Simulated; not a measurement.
# Vacuum-level step, band gap and interface charge of a polar Ga₂S₃ bilayer

## Problem

A ferroelectric sheet of Ga₂S₃ has unlike faces, and electrons leaving through one face end at a different vacuum level from those leaving through the other. In a stack, the same asymmetry shifts the bands of one sheet against those of the next. A designer of a contact or a photodetector needs both numbers: the first sets the difference in work function between the faces, the second the gap and the side on which electrons and holes collect.

Two sheets are stacked in AB registry with their dipoles parallel, and no external field is applied. The label alpha refers here to the ferroelectric layer type. The cells were built from that structure type and relaxed, so the free sheet should be regarded as hypothetical. The computed data come from semilocal density-functional theory with a dispersion correction (PBE-D3(BJ)).

| quantity | symbol | value | unit | origin |
| --- | --- | --- | --- | --- |
| dipole of a cell of the monolayer along the upward normal | $p$ | −0.09047 | e Å | computed [1] |
| area of its cell | $A$ | 11.25 | Å² | computed [1] |
| distance between its outer atomic planes | $t$ | 5.945 | Å | computed [1] |
| sheets in the stack | $n$ | 2 | – | from the cell |
| distance between the mid-planes of neighbouring sheets | $d$ | 9.016 | Å | computed [1] |
| dipole per unit field of the monolayer's cell, small fields | $\alpha$ | 0.4659 | e Å²/V | computed [2] |
| computed step of the stack | $\Delta_n^{ref}$ | 2.864 | eV | computed [1] |
| gap of the monolayer | $E_{g,1}$ | 1.772 | eV | computed [1] |
| area of the stack's cell | $A_s$ | 11.25 | Å² | computed [1] |

[1] Computed: unnamed code, plane-wave DFT, PBE-D3(BJ), built-in PAW.

[2] Computed: unnamed code, plane-wave DFT, PBE-D3(BJ), built-in PAW; response to a field along the normal, atoms held.

Constants: $\varepsilon_0$ = 8.8542×10⁻¹² F/m; $e$ = 1.6022×10⁻¹⁹ C; $c$ = 2.9979×10⁸ m/s.

(a) What vacuum-level step does one sheet make, and what mean field does it imply across the atoms?

(b) What step and what gap are expected of the bilayer if the sheets do not disturb each other?

(c) If the difference between the expected and the fully computed step is ascribed to charge moved between the sheets, how much charge is needed, and is it made of free carriers?

## Solution

### The step across one dipole sheet

Let $\bar\rho(z)$ be the charge density averaged over the plane of the layer. Poisson's equation is

$$\frac{d^2\phi}{dz^2}=-\frac{\bar\rho(z)}{\varepsilon_0}.$$

The layer is neutral and the field below it is zero, so the field above it is zero too. Integrating twice, by parts, gives the Helmholtz relation

$$\phi_{\rm above}-\phi_{\rm below}=\frac{1}{\varepsilon_0}\int z\,\bar\rho\,dz=\frac{p}{\varepsilon_0A}.$$

An electron carries charge $-e$, so its vacuum level changes by

$$\Delta_1=-\frac{e\,p}{\varepsilon_0A}.$$

In units suited to a cell, the permittivity is

$$\tilde\varepsilon_0=\frac{8.8542\times10^{-12}}{1.6022\times10^{-19}}\times10^{-10}=0.005526\ e/(\mathrm{V\,Å}),$$

where the factor $10^{-10}$ turns metres into ångströms. Then

$$\Delta_1=-\frac{-0.09047}{0.005526\times11.25}=1.455\ \mathrm{eV}.$$

The dipole points down, and the vacuum level is lower on that side. In debye, with $1\ \mathrm{D}=10^{-21}/c$ C m, the dipole is

$$p_D=-0.09047\times1.6022\times10^{-19}\times10^{-10}\times2.9979\times10^{8}\times10^{21}=-0.435\ \mathrm{D}.$$

Spread evenly between the outer atomic planes, the step corresponds to a field of

$$F_{\rm in}=\frac{1.455}{5.945}\times10=2.45\ \mathrm{V/nm},$$

the factor 10 converting V/Å to V/nm. This is an average; the field between individual atomic planes varies strongly.

### Two sheets: added steps and a staircase of bands

Poisson's equation is linear. If the bilayer's charge density is the sum of two unchanged sheet densities, their dipoles add, and so do the steps:

$$\Delta_n=n\Delta_1=2\times1.455=2.910\ \mathrm{eV}.$$

The cell area is the same in the monolayer and the stack, so no correction for strain is needed.

The upper sheet stands on the vacuum level already raised by the lower one, and all its bands are lifted by $\Delta_1$. The highest valence states then belong to the upper sheet and the lowest conduction states to the lower sheet, so holes would collect in the upper sheet and excited electrons in the lower one. With rigid bands,

$$E_{g,n}=E_{g,1}-(n-1)|\Delta_1|=1.772-1.455=0.317\ \mathrm{eV}.$$

A gap remains, so electrons have no reason to spill from the upper valence band into the lower conduction band.

### The charge equivalent to the missing step

Suppose $q$ electrons per cell move from the lower sheet to the upper one. Treated as plates at the mid-planes, the two charges make a field of magnitude $q/(\varepsilon_0A)$ over the distance $d$. Half of each sheet lies between the plates. Together the two halves respond like one whole sheet of polarisability $\alpha$, which takes back part of the step. The effective distance is therefore $d-\ell$, with

$$\ell=\frac{\alpha}{\varepsilon_0A}=\frac{0.4659}{0.005526\times11.25}=7.494\ \mathrm{Å},$$

$$d_{\rm eff}=9.016-7.494=1.52\ \mathrm{Å}.$$

The length $\ell$ exceeds the span of the atomic planes because the electron clouds extend beyond them.

The fully computed step differs from the sum by $2.864-2.910=-0.046$ eV. Hence

$$q=\frac{(\Delta_n^{\rm ref}-\Delta_n)\,\varepsilon_0A}{(n-1)\,d_{\rm eff}}=\frac{-0.046\times0.005526\times11.25}{1\times1.52}=-0.00188\ e.$$

The negative sign means that electrons have moved down, into the lower sheet. As a sheet density this is

$$n_s=\frac{0.00188}{11.25}\times10^{16}=1.67\times10^{12}\ \mathrm{cm^{-2}}.$$

| step | symbol | value | unit |
| --- | --- | --- | --- |
| vacuum permittivity in e/(V Å) | $\tilde\varepsilon_0$ | 0.005526 | e/(V Å) |
| vacuum level above less below, one sheet | $\Delta_1$ | 1.455 | eV |
| the dipole in debye | $p_D$ | −0.435 | D |
| mean field that the step would mean over the atoms' span | $F_{in}$ | 2.45 | V/nm |
| step of the stack if the sheets add | $\Delta_n$ | 2.910 | eV |
| screening length | $\ell$ | 7.494 | Å |
| screened spacing | $d_{eff}$ | 1.52 | Å |
| electrons a cell that have moved to the upper side of each gap, from the missing step | $q$ | −0.00188 | e |
| as a sheet density | $n_s$ | 1.67×10¹² | cm⁻² |
| gap of the staircase | $E_{g,n}$ | 0.317 | eV |

### What the full calculation says about the stack

| quantity | by hand | reference | unit | hand value less reference |
| --- | --- | --- | --- | --- |
| vacuum step of the stack | 2.910 | 2.864 (a) | eV | +0.046 (+1.6 %) |
| gap of the stack (a negative value means overlapping bands) | 0.317 | 0.389 (a) | eV | −0.0720 |

(a) Full calculation, as in [1].

The single-sheet step is an identity of the calculation and tests nothing. The bilayer tests additivity, which holds to 1.6 % for the vacuum step.

Overlap of the electron tails alone cannot cause the shortfall, since superposed densities still have additive dipoles. The density must have rearranged. Free carriers are excluded by the gap, and the smearing width used in the calculation, 0.02585 eV, is only about a fifteenth of it. What remains is bound polarisation at the interface. Part of it may come from the atoms, which relax by several thousandths of an ångström in the stack; the electronic and atomic parts are not separated here.

One possible reason for its sign is mixing of states across the interface. Filled states of the upper sheet mix with empty states of the lower sheet, which moves electrons down; the opposite mixing moves them up. The first pair of bands is much closer in energy, so the downward shift should win if the couplings are similar. This is an argument, not a test: unequal repulsion between the electron clouds of the two unlike faces could also contribute.

The same rearrangement explains most of the error in the gap. A riser lower by 0.046 eV opens the gap by that amount, out of the 0.072 eV missed. The computed bands show that the other 0.026 eV is mostly a rise of the lower sheet's conduction edge, by about 0.02 eV against the vacuum level below the stack.

The charge $q$ is much less certain than the step from which it was inferred. Because $d_{\rm eff}$ is a small difference of two lengths, an error of 5 % in $\ell$ changes it by about a quarter. Placing the charges on the facing sulfur planes, $d-t\approx3.1$ Å apart, and leaving out the screening would roughly halve $q$. The bilayer therefore needs a shift of one or two thousandths of an electron per cell, as bound polarisation rather than mobile charge.

Agreement between two calculations at the same level leaves their common error in the gap untouched. A semilocal functional commonly makes the gap of such a sulfide too small, so a real bilayer would probably keep a wider gap. At the computed level, a third sheet would already make the staircase bands overlap; free charge would then flow and the steps would cease to add. If the real gap is wide enough, that limit comes only in a thicker stack.

Wall times in the study that this comes from, which may hold more runs than are used here (PBE-D3(BJ), Ga2S3, k-mesh 18×18×1, cutoff 420 eV), on shared hosts:

| run | atoms | hardware | runs | wall time |
| --- | --- | --- | --- | --- |
| SCF, bands and DOS | 10 | 4 threads of Intel Xeon at 2.50GHz (Skylake/Cascade Lake) | 1 | 69 s |
| SCF, bands and DOS | 5 | 2 threads of Arm Neoverse V1 | 1 | 27 s |
| SCF and bands | 5 | 2 threads of Arm Neoverse V1 | 2 | 28 to 29 s each |
